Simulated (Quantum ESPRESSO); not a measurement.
# Band extrema and thermoelectric coefficients of InGa3As4 (ordered alloy, x = 0.75, cubic ordering, run in its primitive cell, cell built by hand), part 3 of 6

How do electrons and holes move in InGa3As4 (ordered alloy, x = 0.75, cubic ordering, run in its primitive cell, cell built by hand)? Find the band edges, their curvature and the transport coefficients against doping.

Quantum ESPRESSO 7.5; DFT PBEsol, scalar-relativistic, plane waves, GBRV ultrasoft pseudopotentials.

So far, gap on the ground-state mesh (eV): step 2 (a first look on a coarse mesh) 0.150; step 3 (relaxing the structure) 0.101. The relaxed cell has a = 5.762 Å (conventional setting).

The structure was built from a prototype and need not be the compound's stable phase.

### 4. Ground state

The self-consistent density of the unstrained cell, on which its band runs build.

Contents of scf.in:

```
&CONTROL
  calculation = 'scf'
  prefix      = 'x'
  outdir      = './tmp'
  pseudo_dir  = './pseudo'
  tprnfor     = .true.
  tstress     = .true.
/
&SYSTEM
  ibrav       = 0
  nat         = 8
  ntyp        = 3
  ecutwfc     = 45.0
  ecutrho     = 270.0
  occupations = 'smearing'
  smearing    = 'gaussian'
  degauss     = 0.002
/
&ELECTRONS
  conv_thr         = 1.0d-12
  mixing_beta      = 0.7
  electron_maxstep = 100
/
ATOMIC_SPECIES
 Ga     69.7230  Ga.upf
 In    114.8180  In.upf
 As     74.9216  As.upf
CELL_PARAMETERS angstrom
     5.761648805    0.000000000    0.000000000
     0.000000000    5.761648805    0.000000000
     0.000000000    0.000000000    5.761648805
ATOMIC_POSITIONS crystal
 Ga     0.000000000   0.000000000   0.500000000
 Ga     0.000000000   0.500000000   0.000000000
 Ga     0.500000000   0.000000000   0.000000000
 In     0.500000000   0.500000000   0.500000000
 As     0.240563971   0.240563971   0.759436029
 As     0.240563971   0.759436029   0.240563971
 As     0.759436029   0.240563971   0.240563971
 As     0.759436029   0.759436029   0.759436029
K_POINTS automatic
 6 6 6 0 0 0
```

Started as:

```console
> OMP_NUM_THREADS=1 mpirun -n 8 pw.x -nk 8 -in scf.in > scf.out
```

What it wrote:

```text
[banner, memory and clock lines left out]
Program PWSCF v.7.5

     Message from routine setup:
     using ibrav=0 with symmetry is DISCOURAGED, use correct ibrav instead

     G-vector sticks info

     bravais-lattice index     =            0
     lattice parameter (alat)  =      10.8879  a.u.
     unit-cell volume          =    1290.7346 (a.u.)^3
     number of atoms/cell      =            8
     number of atomic types    =            3
     number of electrons       =        90.00
     number of Kohn-Sham states=           54
     kinetic-energy cutoff     =      45.0000  Ry
     charge density cutoff     =     270.0000  Ry
     scf convergence threshold =      1.0E-12
     mixing beta               =       0.7000
     number of iterations used =            8  plain     mixing
     Exchange-correlation= SLA  PW   PSX  PSC
                           (   1   4  10   8   0   0   0)

     celldm(1)=  10.887938  celldm(2)=   0.000000  celldm(3)=   0.000000
     celldm(4)=   0.000000  celldm(5)=   0.000000  celldm(6)=   0.000000

     crystal axes: (cart. coord. in units of alat)
               a(1) = (   1.000000   0.000000   0.000000 )
               a(2) = (   0.000000   1.000000   0.000000 )
               a(3) = (   0.000000   0.000000   1.000000 )

     reciprocal axes: (cart. coord. in units 2 pi/alat)
               b(1) = (  1.000000  0.000000  0.000000 )
               b(2) = (  0.000000  1.000000  0.000000 )
               b(3) = (  0.000000  0.000000  1.000000 )

     PseudoPot. # 1 for Ga read from file:
     ./pseudo/Ga.upf
     Pseudo is Ultrasoft + core correction, Zval = 19.0
     Using radial grid of  871 points,  6 beta functions with:
                l(1) =   0
                l(2) =   0
                l(3) =   1
                l(4) =   1
                l(5) =   2
                l(6) =   2
     Q(r) pseudized with  8 coefficients,  rinner =    1.250   1.250   1.250
                                                       1.250   1.250

     PseudoPot. # 2 for In read from file:
     ./pseudo/In.upf
     Pseudo is Ultrasoft + core correction, Zval = 13.0
     Using radial grid of  889 points,  6 beta functions with:
                l(1) =   0
                l(2) =   0
                l(3) =   1
                l(4) =   1
                l(5) =   2
                l(6) =   2
     Q(r) pseudized with  6 coefficients,  rinner =    1.400   1.400   1.400
                                                       1.400   1.400

     PseudoPot. # 3 for As read from file:
     ./pseudo/As.upf
     Pseudo is Ultrasoft + core correction, Zval =  5.0
     Using radial grid of  875 points,  6 beta functions with:
                l(1) =   0
                l(2) =   0
                l(3) =   1
                l(4) =   1
                l(5) =   2
                l(6) =   2
     Q(r) pseudized with  8 coefficients,  rinner =    1.300   1.300   1.300
                                                       1.300   1.300

     atomic species   valence    mass     pseudopotential
     Ga               19.00    69.72300     Ga( 1.00)
     In               13.00   114.81800     In( 1.00)
     As                5.00    74.92160     As( 1.00)

     24 Sym. Ops. (no inversion) found

   Cartesian axes

     site n.     atom                  positions (alat units)
         1        Ga     tau(   1) = (   0.0000000   0.0000000   0.5000000  )
         2        Ga     tau(   2) = (   0.0000000   0.5000000   0.0000000  )
         3        Ga     tau(   3) = (   0.5000000   0.0000000   0.0000000  )
         4        In     tau(   4) = (   0.5000000   0.5000000   0.5000000  )
         5        As     tau(   5) = (   0.2405640   0.2405640   0.7594360  )
         6        As     tau(   6) = (   0.2405640   0.7594360   0.2405640  )
         7        As     tau(   7) = (   0.7594360   0.2405640   0.2405640  )
         8        As     tau(   8) = (   0.7594360   0.7594360   0.7594360  )

     number of k points=    20  Gaussian smearing, width (Ry)=  0.0020
                       cart. coord. in units 2pi/alat
        k(    1) = (   0.0000000   0.0000000   0.0000000), wk =   0.0092593
        k(    2) = (   0.0000000   0.0000000   0.1666667), wk =   0.0555556
        k(    3) = (   0.0000000   0.0000000   0.3333333), wk =   0.0555556
        k(    4) = (   0.0000000   0.0000000  -0.5000000), wk =   0.0277778
        k(    5) = (   0.0000000   0.1666667   0.1666667), wk =   0.1111111
        k(    6) = (   0.0000000   0.1666667   0.3333333), wk =   0.2222222
        k(    7) = (   0.0000000   0.1666667  -0.5000000), wk =   0.1111111
        k(    8) = (   0.0000000   0.3333333   0.3333333), wk =   0.1111111
        k(    9) = (   0.0000000   0.3333333  -0.5000000), wk =   0.1111111
        k(   10) = (   0.0000000  -0.5000000  -0.5000000), wk =   0.0277778
        k(   11) = (   0.1666667   0.1666667   0.1666667), wk =   0.0740741
        k(   12) = (   0.1666667   0.1666667   0.3333333), wk =   0.2222222
        k(   13) = (   0.1666667   0.1666667  -0.5000000), wk =   0.1111111
        k(   14) = (   0.1666667   0.3333333   0.3333333), wk =   0.2222222
        k(   15) = (   0.1666667   0.3333333  -0.5000000), wk =   0.2222222
        k(   16) = (   0.1666667  -0.5000000  -0.5000000), wk =   0.0555556
        k(   17) = (   0.3333333   0.3333333   0.3333333), wk =   0.0740741
        k(   18) = (   0.3333333   0.3333333  -0.5000000), wk =   0.1111111
        k(   19) = (   0.3333333  -0.5000000  -0.5000000), wk =   0.0555556
        k(   20) = (  -0.5000000  -0.5000000  -0.5000000), wk =   0.0092593

     Dense  grid:    96969 G-vectors     FFT dimensions: (  60,  60,  60)

     Smooth grid:    52515 G-vectors     FFT dimensions: (  48,  48,  48)

     Initial potential from superposition of free atoms

     starting charge      85.4991, renormalised to      90.0000
     Starting wfcs are   61 randomized atomic wfcs

     per-process dynamical memory:   104.4 Mb

     Self-consistent Calculation

     iteration #  1     ecut=    45.00 Ry     beta= 0.70
     Davidson diagonalization with overlap
     ethr =  1.00E-02,  avg # of iterations =  3.7

     total energy              =   -1481.24721146 Ry
     estimated scf accuracy    <      74.59002561 Ry

     iteration #  2     ecut=    45.00 Ry     beta= 0.70
     Davidson diagonalization with overlap
     ethr =  1.00E-02,  avg # of iterations =  3.0

     total energy              =   -1529.97192298 Ry
     estimated scf accuracy    <     113.12004550 Ry

     iteration #  3     ecut=    45.00 Ry     beta= 0.70
     Davidson diagonalization with overlap
[...]
total energy              =   -1538.25266024 Ry
     estimated scf accuracy    <       0.00000097 Ry

     iteration # 13     ecut=    45.00 Ry     beta= 0.70
     Davidson diagonalization with overlap
     ethr =  1.08E-09,  avg # of iterations =  2.0

     total energy              =   -1538.25266038 Ry
     estimated scf accuracy    <       0.00000004 Ry

     iteration # 14     ecut=    45.00 Ry     beta= 0.70
     Davidson diagonalization with overlap
     ethr =  4.09E-11,  avg # of iterations =  4.2

     total energy              =   -1538.25266039 Ry
     estimated scf accuracy    <          3.1E-09 Ry

     iteration # 15     ecut=    45.00 Ry     beta= 0.70
     Davidson diagonalization with overlap
     ethr =  3.42E-12,  avg # of iterations =  4.8

     total energy              =   -1538.25266039 Ry
     estimated scf accuracy    <          1.7E-10 Ry

     iteration # 16     ecut=    45.00 Ry     beta= 0.70
     Davidson diagonalization with overlap
     ethr =  1.93E-13,  avg # of iterations =  5.5

     total energy              =   -1538.25266039 Ry
     estimated scf accuracy    <          1.4E-12 Ry

     iteration # 17     ecut=    45.00 Ry     beta= 0.70
     Davidson diagonalization with overlap
     ethr =  1.00E-13,  avg # of iterations =  1.1

     total energy              =   -1538.25266039 Ry
     estimated scf accuracy    <          1.3E-12 Ry

     iteration # 18     ecut=    45.00 Ry     beta= 0.70
     Davidson diagonalization with overlap
     ethr =  1.00E-13,  avg # of iterations =  1.0

     End of self-consistent calculation

          k = 0.0000 0.0000 0.0000 (  6619 PWs)   bands (ev):

   -87.2202 -87.2202 -87.2202 -87.2201 -87.2201 -87.2201 -87.2078 -87.2078
   -87.2078  -7.9021  -7.9021  -7.9021  -7.8054  -7.8054  -7.8054  -7.7750
    -7.7750  -7.7750  -7.7645  -7.7610  -7.7610  -7.7376  -7.7340  -7.7340
    -7.3647  -7.3647  -7.3647  -7.2367  -7.2367  -5.5703  -3.1856  -3.1856
    -3.1856   0.1264   0.1264   0.8139   4.2791   4.2791   4.2791   4.4041
     4.4041   4.4041   6.9325   6.9325   6.9325   7.0338   8.3431   8.3431
     8.3431   8.4988   8.7108   8.7108  10.7067  10.7067

          k = 0.0000 0.0000 0.1667 (  6611 PWs)   bands (ev):

   -87.2202 -87.2202 -87.2202 -87.2201 -87.2201 -87.2200 -87.2078 -87.2078
   -87.2077  -7.8994  -7.8994  -7.8976  -7.8119  -7.8043  -7.8043  -7.7784
    -7.7784  -7.7755  -7.7622  -7.7605  -7.7590  -7.7387  -7.7355  -7.7339
    -7.3682  -7.3670  -7.3670  -7.2367  -7.2363  -5.4642  -3.4704  -3.1712
    -3.1712   0.1574   0.3834   1.0134   4.0829   4.1260   4.1261   4.1261
     4.4737   4.4737   5.6250   6.6448   6.6448   8.2377   8.3301   8.8167
     8.8167   8.9496   9.1646   9.1801  10.3378  11.1519

          k = 0.0000 0.0000 0.3333 (  6583 PWs)   bands (ev):

   -87.2201 -87.2201 -87.2201 -87.2201 -87.2200 -87.2200 -87.2077 -87.2077
   -87.2077  -7.8937  -7.8937  -7.8862  -7.8269  -7.8012  -7.8012  -7.7866
    -7.7866  -7.7764  -7.7596  -7.7571  -7.7546  -7.7418  -7.7395  -7.7337
    -7.3748  -7.3718  -7.3718  -7.2365  -7.2353  -5.1574  -4.0614  -3.1421
[...]
9.7716  10.0410  10.0410  10.3273  10.3665  12.1786

          k = 0.0000 0.0000-0.5000 (  6528 PWs)   bands (ev):

[...]
10.1688  11.3583  11.3819  11.4149  11.4149  12.0881

          k = 0.0000 0.1667 0.1667 (  6605 PWs)   bands (ev):

[...]
8.9350   9.2723   9.4455  10.0328  10.7429  10.9169

          k = 0.0000 0.1667 0.3333 (  6577 PWs)   bands (ev):

[...]
9.8090  10.1306  10.2412  10.4447  11.4084  11.9524

          k = 0.0000 0.1667-0.5000 (  6588 PWs)   bands (ev):

[...]
10.2069  10.5816  10.5863  11.7411  11.7717  12.0919

          k = 0.0000 0.3333 0.3333 (  6580 PWs)   bands (ev):

[...]
10.3959  10.5277  10.5594  11.3533  11.4611  11.9003

          k = 0.0000 0.3333-0.5000 (  6592 PWs)   bands (ev):

[...]
10.0842  10.7287  10.9869  11.7705  12.0286  12.1668

          k = 0.0000-0.5000-0.5000 (  6536 PWs)   bands (ev):

[...]
9.8255  11.8715  12.2630  12.2643  12.2659  12.4058

          k = 0.1667 0.1667 0.1667 (  6580 PWs)   bands (ev):

[...]
8.8662  10.0825  10.1811  10.1811  11.2387  11.2387

          k = 0.1667 0.1667 0.3333 (  6570 PWs)   bands (ev):

[...]
9.4857  10.3922  10.7988  11.4065  11.4246  11.9990

          k = 0.1667 0.1667-0.5000 (  6606 PWs)   bands (ev):

[...]
10.3653  10.4043  10.6071  11.1442  11.2329  12.2797

          k = 0.1667 0.3333 0.3333 (  6562 PWs)   bands (ev):

[...]
9.6618  10.9950  11.2737  11.4756  11.6215  11.9882

          k = 0.1667 0.3333-0.5000 (  6572 PWs)   bands (ev):

[...]
9.8760  10.9329  11.0673  11.2097  11.3629  12.2380

          k = 0.1667-0.5000-0.5000 (  6544 PWs)   bands (ev):

[...]
9.6486  11.3181  11.4438  11.4438  11.8062  11.9222

          k = 0.3333 0.3333 0.3333 (  6557 PWs)   bands (ev):

[...]
9.3092  11.1241  11.1241  11.4377  11.6101  11.6101

          k = 0.3333 0.3333-0.5000 (  6570 PWs)   bands (ev):

[...]
9.3065  10.9431  11.0555  11.2534  11.3782  11.9123

          k = 0.3333-0.5000-0.5000 (  6584 PWs)   bands (ev):

[...]
-3.8321   0.5840   0.6020   0.6020   0.9755   4.9206   5.1701   5.1701
     5.4593   5.5364   5.7570   6.0152   6.0152   8.2754   8.2754   8.3426
     8.8381  11.2499  11.2499  11.3934  11.4752  11.6904

          k =-0.5000-0.5000-0.5000 (  6704 PWs)   bands (ev):

   -87.2204 -87.2204 -87.2204 -87.2203 -87.2203 -87.2203 -87.2081 -87.2080
   -87.2080  -7.8829  -7.8713  -7.8713  -7.8713  -7.8022  -7.8022  -7.8022
    -7.7964  -7.7964  -7.7452  -7.7452  -7.7452  -7.7424  -7.7424  -7.7424
    -7.3842  -7.3842  -7.3842  -7.2317  -7.2317  -3.8785  -3.8785  -3.8785
    -3.8635   0.4249   0.4249   0.4249   0.7649   5.5751   5.5751   5.7459
     5.7459   5.7459   6.1004   6.1004   6.1004   7.6771   7.6771   7.6771
     8.2235  11.3008  11.3008  11.3008  11.6225  11.6225

     the Fermi energy is     6.9868 ev

!    total energy              =   -1538.25266039 Ry
     estimated scf accuracy    <          3.1E-14 Ry
     smearing contrib. (-TS)   =      -0.00000056 Ry
     internal energy E=F+TS    =   -1538.25265983 Ry

     The total energy is F=E-TS. E is the sum of the following terms:
     one-electron contribution =   -1306.11658129 Ry
     hartree contribution      =     687.94413365 Ry
     xc contribution           =    -306.60175865 Ry
     ewald contribution        =    -613.47845355 Ry

     convergence has been achieved in  18 iterations

     Forces acting on atoms (cartesian axes, Ry/au):

     atom    1 type  1   force =     0.00000000    0.00000000    0.00000000
     atom    2 type  1   force =     0.00000000    0.00000000    0.00000000
     atom    3 type  1   force =     0.00000000    0.00000000    0.00000000
     atom    4 type  2   force =     0.00000000    0.00000000    0.00000000
     atom    5 type  3   force =     0.00001112    0.00001112   -0.00001112
     atom    6 type  3   force =     0.00001112   -0.00001112    0.00001112
     atom    7 type  3   force =    -0.00001112    0.00001112    0.00001112
     atom    8 type  3   force =    -0.00001112   -0.00001112   -0.00001112

     Total force =     0.000039     Total SCF correction =     0.000000

     Computing stress (Cartesian axis) and pressure

          total   stress  (Ry/bohr**3)                   (kbar)     P=        0.06
   0.00000040   0.00000000   0.00000000            0.06        0.00        0.00
   0.00000000   0.00000040   0.00000000            0.00        0.06        0.00
   0.00000000   0.00000000   0.00000040            0.00        0.00        0.06

     XML data file, charge density, pseudopotentials, collected wavefunctions
```

Run time: 52 s. Hardware: 8 MPI ranks of Arm Neoverse V1, shared host; peak memory 0.17 GiB; 7 min of CPU time.

The run ends at a pressure of 0.01 GPa, with forces up to 5.0e-4 eV/Å.

(Continued in part 4 of 6.)

[Launcher and loader lines and one remark on files are left out of these logs.]

[Logs are printed without paths, hosts, clocks, repeated set-up lines and the standing remarks that a program may print on its own settings, such as how far it seeks lower states.]

[Hosts, paths, dates, database ids (printed as entryN), source tags and the programs' standing remarks are cut or masked in the printed files.]
